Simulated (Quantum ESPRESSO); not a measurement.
# Calculated records

**W(100): thickness series by an ASE script**

The cell holds 8 atoms: 8 W. Cell: a = 3.160 Å, b = 3.160 Å, c = 26.060 Å, α = 90.0°, β = 90.0°, γ = 90.0°. It derives from W. Vacuum lies along c.

```
method                                                   : plane-wave DFT, PBE, GBRV ultrasoft pseudopotentials (and 1 further level or step)
program                                                  : Quantum ESPRESSO 7.5
settings of one run                                      : cutoff 40 Ry, smearing, Marzari-Vanderbilt smearing, smearing width 0.02 Ry, SCF threshold 1.00e-7, metal on, maxstep 100, builder bcc100, a 3.16, (3, 4, 5, 6, 7, 8) layers, vacuum 7.5, k 10, k2 10, gbrv-pbe-1.5 potentials, 10×10×1 k-mesh, assume isolated esm, esm bc bc1
cost                                                     : 3 runs, 29 min in all on 4 MPI ranks of Arm Neoverse V2, shared host (the runs of this entry)
notes                                                    : The slabs are cut from the bulk at the tabulated lattice constant and not relaxed; the surface energy comes from a straight line through the energies of all but the thinnest slab. Spin-orbit coupling is left out; depending on the atoms that carry the levels of interest, it can split and shift them by tenths of an eV to an eV or more.
work function of the thickest slab, PBE, GBRV ultrasoft  : 4.23 eV
unrelaxed surface energy, PBE, GBRV ultrasoft            : 4.34 J/m²
work function of the thickest slab, PBE, SSSP efficiency : 4.22 eV
unrelaxed surface energy, PBE, SSSP efficiency           : 4.34 J/m²
```

The thickest slab gives a work function of 4.23 eV and the series an unrelaxed surface energy of 4.34 J/m² (PBE, GBRV ultrasoft). The work function swings by 0.15 eV over 3 to 8 layers and by 0.01 eV over the last step; confined states crossing the Fermi level and the finite mesh both contribute.

[Logs are printed without paths, hosts, clocks, repeated set-up lines and the standing remarks that a program may print on its own settings, such as how far it seeks lower states.]

[Hosts, paths, dates, database ids (printed as entryN), source tags and the programs' standing remarks are cut or masked in the printed files.]

[Maps of the electrostatic potential energy from the unnamed code leave out the sawtooth potential of an applied field or a dipole correction, so their vacuum need not be flat; planar profiles and work functions include it.]
